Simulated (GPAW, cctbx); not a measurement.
## Bonding in AlN as X-rays see it

Question: by how much does bonding change the X-ray structure factors of AlN, how firmly does DFT give the change, and what does a routine refinement make of it?

The structure was built from the wurtzite structure type, with a starting volume within about 10 % of a database entry's, and then relaxed; it need not be the stable form. All numbers below are calculated.

## 1. Find the equilibrium geometry

The density hangs on the geometry, so cell and atoms are relaxed first, with the symmetry held. The cutoff is set higher than for the density because stress converges slowly with plane waves.

Settings: GPAW 26.7.0, PBE, 900 eV, 5×5×3 k-points (along the axes of the calculation cell), Fermi–Dirac width 0.05 eV, BFGS to 0.03 eV/Å.

```text
cell
1.0
     3.221573591    0.000000000    0.000000000
    -1.610786796    2.789964570    0.000000000
     0.000000000    0.000000000    5.193041380
Al N
2 2
Direct
0.333333333 0.666666667 0.000000000
0.666666667 0.333333333 0.500000000
0.333333333 0.666666667 0.377000000
0.666666667 0.333333333 0.877000000
```

```console
$ OMP_NUM_THREADS=1 mpirun -n 4 gpaw python run.py > gpaw.log
```

```text
BFGS:    0      -29.555073        1.032538
BFGS:    1      -29.597600        0.903473
BFGS:    2      -29.728868        0.176441
BFGS:    3      -29.731949        0.137486
BFGS:    4      -29.732862        0.100189
BFGS:    5      -29.733207        0.040993
BFGS:    6      -29.733238        0.029373
cell  3.1336 3.1336 5.0393  90.00 90.00 120.00
volume 42.853 A^3, largest force 0.019 eV/A, largest stress 0.44 GPa
```

After 6 steps the volume has changed by -8.2 % and the energy by -0.178 eV; the largest stress left is 0.44 GPa. It took 36 s on 4 cores of Arm Neoverse N1 (shared host), peak memory 0.8 GiB.

Relaxed structure: P6_3mc (no. 186), a = 3.1336 Å, b = 3.1336 Å, c = 5.0393 Å, α = 90.00°, β = 90.00°, γ = 120.00°.

```
atom  mult.    x    y       z
 Al1      2  1/3  2/3  0.9982
  N1      2  1/3  2/3  0.3788
```

## 2. Density and charge transfer

X-rays see the whole electron density, so the PAW density is rebuilt with its core regions. Subtracting spherical free atoms from the same code cancels the cores and leaves the deformation density Δρ, the part due to bonding.

Settings: PBE, 550 eV, 7×7×4 k-points (along the axes of the calculation cell), Fermi–Dirac width 0.05 eV; primitive cell of 4 atoms.

```console
$ OMP_NUM_THREADS=1 mpirun -n 4 gpaw python run.py > gpaw.log
```

```text
|iter:   1|       0s |  -32.817843 | -0.27 |       |
|iter:   2|       0s |  -31.840836 | -1.84 | -0.56 |
|iter:   3|       1s |  -29.038852 | -0.53 | -0.61 |
...
|iter:   6|       2s |  -29.071325 | -4.98 | -2.71 |
|iter:   7|       2s |  -29.071349c| -6.49 | -3.12 |
|iter:   8|       3s |  -29.071349c| -8.22c| -4.44c|
```

```text
grid (36, 36, 56)  electrons 40.000  moved by bonding 1.307 e
deformation density beyond 0.5 A of the nuclei: max 0.275, min -0.122 e/A^3
atom        x       y       z   Voronoi charge  moment
Al1    0.3333  0.6667  0.9982      0.465       0.00
Al2    0.6667  0.3333  0.4982      0.465       0.00
N 3    0.3333  0.6667  0.3788     -0.465       0.00
N 4    0.6667  0.3333  0.8788     -0.465       0.00
mean inner potential of superposed free atoms 18.269 V
total magnetic moment 0.000 muB
```

Deformation density in a plane through the shortest contact of the Al atom at the origin, in 0.01 e/Å³ (clipped at ±99); x from -1.6 to 3.5 Å, y from 2.4 down to -2.4 Å:

```text
  3   9   7  11  12   6  -2  -4  -4  -5  -5  -6  -5  -3   0   2
 15  22   .   .  13   7   0  -3  -4  -4  -4  -5  -4  -3  -2   0
 16  23   .   .  14   7   0  -3  -4  -4  -4  -4  -5  -4  -4  -3
  4  12  15  25  21   9  -2  -4  -3  -2  -1  -1  -2  -4  -5  -4
 -3   2   8  13  10  -1  -7  -4   1   5   7  10   7  -1  -4  -5
 -5  -5  -6  -5  -3   .  -6   1  15  14   .  17  11   4  -2  -4
 -6  -8 -11  -8   .   .   .   7  23   .   .   .   9   5  -2  -4
 -5  -6  -8  -9  -5   .  -6   2  15  16   .  26  14   5  -2  -4
 -5  -5  -5  -6  -8 -11 -10  -4   3  10  17  22  13  -1  -5  -3
 -5  -5  -4  -4  -6  -8  -7  -6  -3  -2   0   2  -1  -7  -7   2
 -6  -7  -5  -5  -5  -5  -6  -5  -6  -8 -10  -4   .   .  -1  14
 -8  -8  -6  -5  -5  -5  -5  -5  -6  -9 -11  -5   .   .  -2  13
 -7  -5  -2  -1  -2  -3  -5  -5  -5  -6  -7  -8  -8 -10  -7   2
```

Atoms in or within 0.15 Å of the plane: Al (0.0, 0.0), Al (2.6, -1.8), N (-0.7, 1.8), N (1.9, 0.0) Å. Dots mark points within about 0.45 Å of a nucleus; large values next to them are atomic features.

N gains most (-0.47 e) and Al loses most (+0.47 e), as electronegativity suggests. Such charges fall far short of formal ones, since overlapping free atoms already put density on their neighbours. Along the shortest contact from the Al atom at the map's origin, Al–N at 1.91 Å, Δρ is +0.17 e/Å³ at the midpoint; the highest value on the line, +0.27, lies at the edge of the range, 0.5 Å from N, and is an atomic rather than a bond feature: the build-up leans to one atom, as in a polar bond or on the flank of an anion. At the midpoints of other shortest contacts it is +0.02 (Al–Al, 3.10 Å) and -0.05 (N–N, 3.10 Å) e/Å³. Point values carry grid noise of about 0.01 e/Å³. The run needed 8 iterations, 9.3 s.

## 3. Structure factors

The Fourier components of Δρ, added to those of the free atoms, give the static X-ray structure factors; the Mott–Bethe relation turns them into the Fourier components V of the potential that fast electrons feel.

```text
static structure factors of the conventional cell: F in electrons, V (Mott-Bethe) in volts
   h  k  l      d  |F| table  |F| free   |F| DFT   change   |V| free  |V| DFT  change %
   1  0  0  2.7138    14.230    14.220    14.719    0.500     4.553    4.159     -8.6
   0  0  2  2.5196    21.103    21.099    21.564    0.465     6.334    5.996     -5.3
   1  0  1  2.3893    11.299    11.314    11.123   -0.191     2.886    2.950      2.2
   1  0  2  1.8465     9.175     9.162     9.251    0.088     2.227    2.189     -1.7
   1  1  0  1.5668    21.365    21.329    21.376    0.047     4.902    4.890     -0.2
   1  0  3  1.4283    16.094    16.061    16.032   -0.029     3.402    3.410      0.2
   2  0  0  1.3569     9.720     9.702     9.514   -0.188     2.028    2.065      1.8
   1  1  2  1.3305    15.302    15.262    15.193   -0.069     2.918    2.937      0.6
   2  0  1  1.3102     9.365     9.321     9.471    0.150     1.313    1.289     -1.8
   0  0  4  1.2598     8.848     8.786     8.992    0.205     0.615    0.571     -7.1
   2  0  2  1.1947     7.104     7.086     6.984   -0.101     1.260    1.280      1.6
   1  0  4  1.1427     4.202     4.169     4.233    0.064     0.284    0.273     -3.6
   2  0  3  1.0555    12.843    12.827    12.855    0.028     2.243    2.241     -0.1
   2  1  0  1.0257     7.804     7.798     7.842    0.045     1.373    1.368     -0.4
```

The largest X-ray change is +0.50 e on 100, 3.5 % of |F|. For electrons V goes as (Z − F)/g², so a change of F counts against Z − F, which is small at low angle and wherever the atoms' terms cancel: |V| of 100 moves by -8.6 % (4.55 to 4.16 V) against +3.5 % in |F|. The last three rows change by 0.06 e or less, against 0.50 e at the top: the effect is concentrated at low angle. The tabulated Hartree–Fock atoms differ from the free DFT atoms by up to 0.06 e, so the choice of reference atom matters too.

## 4. Convergence

Cutoff and k-mesh: one is changed at a time, to find what the result needs.

| run | ΔF 100 (e) | ΔF 002 (e) | ΔF 004 (e) | q(N) (e) | moved (e) | time |
| --- | --- | --- | --- | --- | --- | --- |
| 550 eV 7×7×4 | +0.500 | +0.465 | +0.205 | -0.465 | 1.307 | 9.3 s |
| 250 eV 7×7×4 | +0.367 | +0.325 | +0.502 | -0.381 | 1.434 | 6 s |
| 350 eV 7×7×4 | +0.457 | +0.419 | +0.311 | -0.436 | 1.367 | 7 s |
| 750 eV 7×7×4 | +0.504 | +0.470 | +0.194 | -0.466 | 1.305 | 10 s |
| 550 eV 3×3×2 | +0.513 | +0.472 | +0.194 | -0.474 | 1.332 | 6.8 s |
| 550 eV 5×5×3 | +0.501 | +0.466 | +0.205 | -0.466 | 1.309 | 7.8 s |

Within 0.01 e of the base on all three: 550 eV 5×5×3. The largest error, 0.297 e, comes with 250 eV 7×7×4. Times are from shared hosts.

## 5. What a spherical-atom refinement makes of it

Routine crystallography fits spherical atoms. To see the bias, intensities are simulated from tabulated atoms plus the DFT change ΔF, so that bonding alone can misfit (1792 reflections of the full sphere, merged to the counts below, to 0.45 Å, 1 % proportional noise plus counting noise, assumed isotropic U as listed, Δρ smeared by the mean U) and refined with cctbx over different ranges.

| range | data | R1 | GooF | U Al1 (true 0.0124) | U N1 (true 0.0145) | largest shift (Å) | Δρ max, min (e/Å³) |
| --- | --- | --- | --- | --- | --- | --- | --- |
| all data | 219 | 0.0073 | 1.63 | 0.0124 | 0.0147 | 0.0003 | 0.11, -0.13 |
| low resolution, d > 0.84 | 41 | 0.0083 | 3.31 | 0.0123 | 0.0150 | 0.0014 | 0.12, -0.06 |
| high order, d < 0.75 | 166 | 0.0064 | 0.95 | 0.0124 | 0.0146 | 0.0000 | 0.04, -0.07 |
| occupancies free, d > 0.7 | 67 | 0.0075 | 2.46 | 0.0123 | 0.0160 | 0.0007 | 0.12, -0.07 |

With all data GooF is 1.63, so the misfit of spherical atoms stands above the noise; the top residual peak lies 0.98 Å from Al and 1.00 Å from N, between them. No U is off by more than 3 s.u. at low resolution. With Al1 held at 1 and the scale free, the other occupancies refine to N1 1.030(0.010), on sites that are all full: they absorb part of the misfit, and only ratios to the fixed site mean anything.

## 6. Answer

Bonding moves 1.31 e in the primitive cell of AlN and changes the structure factors of the conventional cell in the table above by at most 0.50 e (100, 3.5 %). The shortest bond, Al–N, has Δρ = +0.17 e/Å³ at its midpoint, on a slope that rises towards one atom. Within 0.01 e of the base on all three: 550 eV 5×5×3. The largest error, 0.297 e, comes with 250 eV 7×7×4. With all data GooF is 1.63, so the misfit of spherical atoms stands above the noise. Limits: static density, frozen cores, no spin–orbit coupling.

[Outputs are excerpts: Python notices, other lines and further rows are left out; steps that failed or that the build refused (PBEsol, TPSS) are not shown.]

[Logs are printed without paths, hosts, clocks, repeated set-up lines and the standing remarks that a program may print on its own settings, such as how far it seeks lower states.]
